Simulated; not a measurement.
# 1T-PbCl2 monolayer in a perpendicular field, part 3 of 4

What dipole does a perpendicular field induce in the 1T-PbCl2 monolayer, and does the gap follow? A positive field points along +c.

Plane-wave DFT, PBE-D4, built-in PAW (the session's first sound run).

So far, gap on the k-mesh (eV): 3.14 in steps 2, 5, 6, 7 and 8.

### Step 10. Field on, atoms free, field 0.1 V/Å

This step: plane-wave DFT, PBE-D4, built-in PAW.

Now the atoms may follow the field. A weak field makes forces of meV/Å to tens of meV/Å, so the force tolerance is set well below the usual one.

File input.yaml:

```yaml
crystal:
  lattice:
    - [4.3668468487, 0.0, 0.0]
    - [-2.1834234243, 3.7818003054, 0.0]
    - [0.0, 0.0, 21.0721958269]
  atoms:
    - { symbol: Cl, position: [0.6666666667, 0.3333333333, 0.4271030923] }
    - { symbol: Pb, position: [0.0, 0.0, 0.5] }
    - { symbol: Cl, position: [0.3333333333, 0.6666666667, 0.5728969077] }
kpoints:
  mp_grid: { grid: [12, 12, 1] }
hamiltonian:
  xc: pbe
  dispersion: d4
scf:
  occupations: { method: fermi_dirac, width: 0.05 }
  convergence: { dr2_threshold: 1.0e-10 }
efield:
  axis: 3
  dipole_correction: true
  ramp_position: 0.97
  ramp_width: 0.06
  amplitude: 0.1
relax:
  f_tol: 0.001
  max_steps: 60
output:
  write_potential: true
  write_density: true
  volumetric_format: npy
```

Command:

```
dft run input.yaml --threads 2 --pin off --max-ram 3072MiB --backend cpu --events-out ev --progress --plain --runs-dir out
```

Numbers of over 12 decimals in the logs are rounded to 6 here.

The program printed:

```text
[...]
Crystal: 3 atoms, lattice volume = 347.998 Å³
Basis set: ecut = 420 eV, 6845 PW (Γ), exchange–correlation on 60×60×288 points (8 copies of the dense FFT grid, shifted against one another)
Bands: 18, of which v1, the nominal top of the filled ones, is band 14 counted from 1 (13 counted from 0)
Symmetry: 6 space group operations
k-points: 19 of 144 (time reversal used)
[...]
SCF iter   1: F=—  HF=-14070.078552 eV  |F-HF|=—  |Δ(HF+E_count)|=         —  Δρ=1.68e-2  dr2=2.42e0  ethr=3.10e-3  p=0.041 e·Å  D=2.13e-2 V/Å  ΔV_dip=-0.45 eV  dr2_dipole=1.00e-4  V_vac-E_F(+/−)=6.39/4.96 eV  ⟨swp⟩=7.6  Hψ=2157  notcnv=0
[...]
SCF iter  11: F=-14069.339935 eV  HF=-14069.339935 eV  |F-HF|=9.09e-12  |Δ(HF+E_count)|=  3.82e-11  Δρ=5.31e-8  dr2=1.27e-11  ethr=1.00e-12  p=0.037 e·Å  D=1.92e-2 V/Å  ΔV_dip=-0.40 eV  dr2_dipole=1.03e-13  V_vac-E_F(+/−)=6.53/5.05 eV  ⟨swp⟩=7.0  Hψ=1843  notcnv=0
SCF 1 converged in 11 iterations: F = -14069.339935 eV  dr2 = 1.27e-11
[...]
relax step   1: F+E_penalty+E_count = -14069.33993545 eV  Δ(F+E_penalty+E_count) = +0.000e0 eV  max|allowed force component| = 5.728e-2 eV/Å  Δτ_max = 0.0000 Å  (11 SCF iters, accepted)
[...]
SCF iter   8: F=-14069.340207 eV  HF=-14069.340207 eV  |F-HF|=3.09e-11  |Δ(HF+E_count)|=  2.00e-11  Δρ=7.98e-8  dr2=1.53e-11  ethr=1.00e-12  p=0.043 e·Å  D=2.25e-2 V/Å  ΔV_dip=-0.48 eV  dr2_dipole=7.05e-13  V_vac-E_F(+/−)=6.49/5.09 eV  ⟨swp⟩=5.6  Hψ=1858  notcnv=0
SCF 2 converged in 8 iterations: F = -14069.340207 eV  dr2 = 1.53e-11
relax step   2: F+E_penalty+E_count = -14069.34020724 eV  Δ(F+E_penalty+E_count) = -2.718e-4 eV  max|allowed force component| = 9.779e-3 eV/Å  Δτ_max = 0.0076 Å  (8 SCF iters, accepted)
SCF iter   1: F=—  HF=-14069.340114 eV  |F-HF|=—  |Δ(HF+E_count)|=         —  Δρ=2.47e-5  dr2=1.97e-5  ethr=7.16e-7  p=0.043 e·Å  D=2.25e-2 V/Å  ΔV_dip=-0.48 eV  dr2_dipole=4.70e-6  V_vac-E_F(+/−)=6.49/5.09 eV  ⟨swp⟩=2.3  Hψ=784  notcnv=0
[...]
SCF iter   6: F=-14069.340215 eV  HF=-14069.340215 eV  |F-HF|=3.46e-11  |Δ(HF+E_count)|=  6.46e-10  Δρ=1.42e-7  dr2=8.10e-11  ethr=1.00e-12  p=0.042 e·Å  D=2.21e-2 V/Å  ΔV_dip=-0.46 eV  dr2_dipole=6.37e-12  V_vac-E_F(+/−)=6.50/5.09 eV  ⟨swp⟩=7.0  Hψ=1880  notcnv=0
SCF 3 converged in 6 iterations: F = -14069.340215 eV  dr2 = 8.10e-11
relax step   3: F+E_penalty+E_count = -14069.34021549 eV  Δ(F+E_penalty+E_count) = -8.256e-6 eV  max|allowed force component| = 2.651e-4 eV/Å  Δτ_max = 0.0011 Å  (6 SCF iters, accepted)
[...]
the band table was solved once a step of the walk had ended and its energy, with any forces and stress, was formed, with the checks that follow a solve (2201 applications of the Hamiltonian). They found nothing against the state; the energy, forces and stress were not computed again (output.eigenvalues in the input reference)
[...]
SCF converged after 6 iterations
Free energy (F): -14069.340215 eV
[...]
Internal energy: -14069.340215 eV  (E = F + TS)
E sigma→0 (E₀):  -14069.340215 eV
Fermi energy:    -3.048573 eV
Dipole field:    D = 0.022061 V/Å  (p = 0.042426 e·Å, saw-weighted, corrected)
Work function:   not extracted (applied field tilts the vacuum); planar V_es + V_field profile in the machine report
[...]
--- Forces (eV/Å), atoms counted from 1 ---
  atom   1  Cl     0.00000000    -0.00000000    -0.00023636
  atom   2  Pb     0.00000000    -0.00000000    -0.00002518
  atom   3  Cl    -0.00000000     0.00000000     0.00026681
  max |Σ_I F_I| component: 5.28e-6 eV/Å
--- Band table (eV; the first three rows and the last of 19) ---
  k-point 0: bands = [... 10 lower, -5.8005, -5.8005, -5.6766, -5.1996, -1.5400, 0.1950, 0.1950, 2.0235]
  k-point 1: bands = [... 10 lower, -5.8604, -5.7668, -5.6714, -5.1005, -1.3851, 0.0723, 0.2495, 2.1318]
  k-point 2: bands = [... 10 lower, -6.0101, -5.7307, -5.6622, -4.9456, -1.0379, -0.0805, 0.3898, 2.3717]
  k-point 18: bands = [... 10 lower, -6.6989, -5.6927, -5.6836, -4.6791, 0.3395, 0.3404, 0.6198, 4.0658]
--- Relaxed structure (3 steps of the walk, 3 accepted, 0 SCFs on fresh bases) ---
  F+E_penalty+E_count = -14069.34021549 eV   max|allowed force component| = 2.651e-4 eV/Å
  atoms:
    - { symbol: Cl, position: [0.666667, 0.333333, 0.426907] }
    - { symbol: Pb, position: [0, 0, 0.500308] }
    - { symbol: Cl, position: [0.333333, 0.666667, 0.572785] }
```

It took 13 s on 2 threads of Arm Neoverse V2, shared host; peak memory 0.5 GiB; 26 s of CPU time.

The steps of the relaxation:

```tsv
step	energy less that of the first step (eV)	largest force component (eV/Å)
1	0.0000	0.0573
2	-0.0003	0.0098
3	-0.0003	0.0003
```

Forces are held to the 6 operations that the run works with; a distortion that breaks them can't arise in this run.

The relaxed structure:

```xyz
3
Lattice="4.3668 0.0000 0.0000 -2.1834 3.7818 0.0000 0.0000 0.0000 21.0722" Properties=species:S:1:pos:R:3
Cl    2.1834    1.2606    8.9959
Pb    0.0000    0.0000   10.5426
Cl    0.0000    2.5212   12.0698
```

This step gave:

```yaml
gap_on_the_k_mesh: 3.139 eV
dipole_along_the_normal: 0.04243 e·Å
```

The relaxation took 3 steps and lowered the energy by 2.8e-4 eV; the largest force on the free atoms ends at 2.6e-4 eV/Å.

The dipole is 0.0424 e·Å, and the gap on the mesh 3.139 eV.

### Step 11. Relaxing in the field, field -0.1 V/Å

The opposite sign, again from the field-free geometry; the difference of the two cancels what relaxes without a field.

input.yaml: that of step 10 with these lines changed.

```diff
@@ -22,3 +22,3 @@
   ramp_width: 0.06
-  amplitude: 0.1
+  amplitude: -0.1
 relax:
```

The program printed:

```text
[...]
Crystal: 3 atoms, lattice volume = 347.998 Å³
Basis set: ecut = 420 eV, 6845 PW (Γ), exchange–correlation on 60×60×288 points (8 copies of the dense FFT grid, shifted against one another)
Bands: 18, of which v1, the nominal top of the filled ones, is band 14 counted from 1 (13 counted from 0)
Symmetry: 6 space group operations
k-points: 19 of 144 (time reversal used)
[...]
k-point 18: bands = [... 10 lower, -6.6989, -5.6927, -5.6836, -4.6791, 0.3395, 0.3404, 0.6198, 4.0658]
--- Relaxed structure (3 steps of the walk, 3 accepted, 0 SCFs on fresh bases) ---
  F+E_penalty+E_count = -14069.34021549 eV   max|allowed force component| = 2.652e-4 eV/Å
  atoms:
    - { symbol: Cl, position: [0.666667, 0.333333, 0.427215] }
    - { symbol: Pb, position: [0, 0, 0.499692] }
    - { symbol: Cl, position: [0.333333, 0.666667, 0.573093] }
[key lines of the parts left out:]
SCF converged after 6 iterations
Free energy (F): -14069.340215 eV
Fermi energy:    -3.048573 eV
Dipole field:    D = -0.022061 V/Å  (p = -0.042426 e·Å, saw-weighted, corrected)
```

It took 13 s on 2 threads; peak memory 0.5 GiB; 25 s of CPU time.

Step by step:

```tsv
step	energy less that of the first step (eV)	largest force component (eV/Å)
1	0.0000	0.0573
2	-0.0003	0.0098
3	-0.0003	0.0003
```

The run keeps the 6 symmetry operations that it works with, so distortions that break them were not tested.

Final coordinates:

```xyz
3
Lattice="4.3668 0.0000 0.0000 -2.1834 3.7818 0.0000 0.0000 0.0000 21.0722" Properties=species:S:1:pos:R:3
Cl    2.1834    1.2606    9.0024
Pb    0.0000    0.0000   10.5296
Cl    0.0000    2.5212   12.0763
```

Numbers from this step:

```yaml
dipole_along_the_normal: -0.04243 e·Å
```

The relaxation took 3 steps and lowered the energy by 2.8e-4 eV; the largest force on the free atoms ends at 2.6e-4 eV/Å.

The dipole is -0.0424 e·Å, and the gap on the mesh 3.139 eV.

### Step 12. Response, atoms relaxed

This step: plane-wave DFT, PBE-D4, built-in PAW; response to a field along the normal, atoms relaxed.

The same analysis on the two relaxed runs holds the ionic part too; their mesh is coarser, so small differences from the held value can come from that.

This step gave:

```yaml
equivalent_conductor_thickness_p_eps_0ae: 4.649 Å
distance_between_the_outer_atoms: 3.074 Å
```

Dipole of the cell against applied field:

```tsv
applied field (V/Å)	dipole of the cell (e·Å)
-0.1000	-0.0424
0.1000	0.0424
```

Local field over the applied field, running mean. From the potentials at -0.1 and 0.1 V/Å; running mean over 2.5 Å. Table of local field over applied field by z:

```tsv
z (Å)	local field over applied field
4.10	1.000
4.54	1.000
4.98	0.999
5.41	0.996
5.85	0.989
6.29	0.966
6.73	0.898
7.17	0.744
7.61	0.730
8.05	0.772
8.49	0.835
8.93	0.415
9.37	0.160
9.80	-0.127
10.24	-0.440
10.83	-0.440
11.27	-0.127
11.71	0.160
12.15	0.415
12.58	0.835
13.02	0.772
13.46	0.730
13.90	0.744
14.34	0.898
14.78	0.966
15.22	0.989
15.66	0.996
16.10	0.999
16.54	1.000
16.97	1.000
```

Electrons, planar mean, per unit field. Induced electron density against z:

```tsv
z (Å)	induced electron density (e/Å³ per V/Å)
4.10	8.8e-7
4.39	1.3e-6
4.83	2.1e-6
5.12	5.2e-6
5.56	1.9e-5
5.85	4.1e-5
6.15	8.6e-5
6.59	2.6e-4
6.88	5.4e-4
7.17	0.00113
7.61	0.00340
7.90	0.00698
8.34	0.0147
8.63	0.00723
8.93	-5.7e-4
9.37	-0.0147
9.66	-0.0361
9.95	-0.0573
10.39	-0.0353
10.68	0.0353
11.12	0.0573
11.41	0.0361
11.71	0.0147
12.15	5.7e-4
12.44	-0.00723
12.73	-0.0147
13.17	-0.00698
13.46	-0.00340
13.90	-0.00113
14.19	-5.4e-4
14.49	-2.6e-4
14.93	-8.6e-5
15.22	-4.1e-5
15.51	-1.9e-5
15.95	-5.2e-6
16.24	-2.1e-6
16.68	-1.3e-6
16.97	-8.8e-7
```

The induced dipole is that of a conductor 4.65 Å thick.

### Step 13. With spin-orbit coupling, k-mesh 12×12×1

This step: plane-wave DFT, PBE, fully relativistic PAW with spin-orbit coupling.

Heavy atoms split their bands by spin-orbit coupling, so this run uses fully relativistic files and two-component states.

input.yaml, the sections that differ from step 11:

```yaml
kpoints:
  mp_grid: { grid: [12, 12, 1] }
  band_path: { path: [[0, 0, 0], [0.12, 0, 0]], npoints: 24 }
hamiltonian:
  xc: pbe
  pseudopotentials: { kind: paw_fr }
magnetization:
  noncollinear: true
  spin_orbit: true
scf:
  occupations: { method: fermi_dirac, width: 0.05 }
  convergence: { dr2_threshold: 1.0e-09 }
efield:
  axis: 3
  dipole_correction: true
  ramp_position: 0.97
  ramp_width: 0.06
  amplitude: 0
# crystal, output: as in step 11
# relax: removed
```

The program printed:

```text
[...]
non-collinear run that drives no moment, with spin-orbit: no starting moment large enough to seed its density (crystal.atoms[].spin), no starting occupations that ask for one, no magnetisation constraint and no magnetic field, so the semilocal B_xc is pinned to zero
Crystal: 3 atoms, lattice volume = 347.998 Å³
Basis set: ecut = 420 eV, 6845 PW (Γ)
Bands: 36, of which v1, the nominal top of the filled ones, is band 28 counted from 1 (27 counted from 0)
Symmetry: 6 space group operations + 6 with time reversal
k-points: 19 of 144 (time reversal used)
Projection manifold: j_resolved (fully-relativistic pseudo-atomic orbitals)
[...]
SCF iter   1: F=—  HF=-14107.956703 eV  |F-HF|=—  |Δ(HF+E_count)|=         —  Δρ=1.65e-2  dr2=2.32e0  dr2_m=0.00e0 (ungated)  ethr=3.10e-3  |M|=0.00e0 ∫|m|=0.00e0 μB  |m|>n=0.0e0 m-floor=0.0e0 τ_xc=0.0e0  β_m=0.30  p=0.000 e·Å  D=9.38e-15 V/Å  ΔV_dip=-0.00 eV  dr2_dipole=3.80e-9  V_vac-E_F(+/−)=5.91/5.91 eV  ⟨swp⟩=13.4  Hψ=4775  notcnv=0  defer=2
[...]
spin=Noncollinear: Resta preconditioning applied to the charge; magnetization (m_x, m_y, m_z) channels mix plain (no charge-response kernel on spin).
SCF iter   2: F=—  HF=-14107.339280 eV  |F-HF|=—  |Δ(HF+E_count)|=   6.17e-1  Δρ=7.56e-3  dr2=4.05e-1  dr2_m=0.00e0 (ungated)  ethr=3.10e-3  |M|=0.00e0 ∫|m|=0.00e0 μB  |m|>n=0.0e0 m-floor=0.0e0 τ_xc=0.0e0  β_m=0.40  p=0.000 e·Å  D=1.31e-5 V/Å  ΔV_dip=-0.00 eV  dr2_dipole=3.76e-9  V_vac-E_F(+/−)=6.03/6.03 eV  ⟨swp⟩=3.1  Hψ=1265  notcnv=0  defer=36
[...]
SCF iter  10: F=-14107.255146 eV  HF=-14107.255146 eV  |F-HF|=1.40e-10  |Δ(HF+E_count)|=   6.92e-9  Δρ=1.71e-7  dr2=1.24e-10  dr2_m=0.00e0 (ungated)  ethr=3.57e-12  |M|=0.00e0 ∫|m|=0.00e0 μB  |m|>n=0.0e0 m-floor=0.0e0 τ_xc=0.0e0  p=0.000 e·Å  D=1.98e-7 V/Å  ΔV_dip=-0.00 eV  dr2_dipole=1.77e-13  V_vac-E_F(+/−)=6.04/6.04 eV  ⟨swp⟩=13.1  Hψ=2877  notcnv=0
SCF 1 converged in 10 iterations: F = -14107.255146 eV  dr2 = 1.24e-10
[...]
SCF converged after 10 iterations
Magnetization: |M| = 0.0000 μB,  M = (+0.0000, +0.0000, +0.0000) μB
Absolute magnetization: 0.0000 μB (∫|m|)
  site 0: m = (+0.0000, +0.0000, +0.0000) μB, |m| = 0.0000 μB  (R = 1.22 Å)
  site 1: m = (+0.0000, +0.0000, +0.0000) μB, |m| = 0.0000 μB  (R = 1.22 Å)
  site 2: m = (+0.0000, +0.0000, +0.0000) μB, |m| = 0.0000 μB  (R = 1.22 Å)
Free energy (F): -14107.255146 eV
[...]
Internal energy: -14107.255146 eV  (E = F + TS)
E sigma→0 (E₀):  -14107.255146 eV
Fermi energy:    -3.291474 eV
Dipole field:    D = -0.000000 V/Å  (p = -0.000000 e·Å, saw-weighted, corrected)
Work function:   Φ+ = 6.0418 eV   Φ− = 6.0418 eV
[...]
--- Band table (eV; the first three rows and the last of 19) ---
  k-point 0: bands = [... 24 lower, -5.6723, -5.6723, -5.1880, -5.1880, -2.0310, -2.0310, -0.1650, -0.1650, ... 4 higher]
  k-point 1: bands = [... 24 lower, -5.6673, -5.6673, -5.0894, -5.0894, -1.9086, -1.9086, -0.1437, -0.1437, ... 4 higher]
  k-point 2: bands = [... 24 lower, -5.6567, -5.6567, -4.9345, -4.9345, -1.6430, -1.6430, -0.0625, -0.0625, ... 4 higher]
  k-point 18: bands = [... 24 lower, -5.6847, -5.6847, -4.6648, -4.6648, -0.6906, -0.6906, 0.7631, 0.7631, ... 4 higher]
```

Wall time 52 s (2 threads); peak memory 1.2 GiB.

Numbers from this step:

```
gap on the k-mesh                  : 2.634 eV
dipole along the normal            : -4.44e-7 e·Å
gap along the path                 : 2.986 eV
smallest direct gap along the path : 3.157 eV
ionisation energy, upper face      : 7.415 eV
electron affinity, upper face      : 4.781 eV
gap, the smaller of path and mesh  : 2.634 eV
```

Electronic bands along the path, in eV, zero at the Fermi level of the run, which the smearing sets inside the gap:

```tsv
point	band 25	band 26	band 27	band 28	band 29	band 30	band 31	band 32
Γ	-2.38	-2.38	-1.90	-1.90	1.26	1.26	3.13	3.13
halfway	-2.38	-2.38	-1.84	-1.84	1.33	1.33	3.14	3.14
end	-2.37	-2.37	-1.73	-1.73	1.49	1.49	3.17	3.17
```

The gap is 2.63 eV, with the valence edge 7.42 eV and the conduction edge 4.78 eV under the upper vacuum level.

(Part 3 of 4 ends here.)

[Logs are printed without paths, hosts, clocks, repeated set-up lines and the standing remarks that a program may print on its own settings, such as how far it seeks lower states.]

[Hosts, paths, dates, database ids (printed as entryN), source tags and the programs' standing remarks are cut or masked in the printed files.]

[Maps of the electrostatic potential energy from the program leave out the sawtooth potential of an applied field or a dipole correction, so their vacuum need not be flat; planar profiles and work functions include it.]
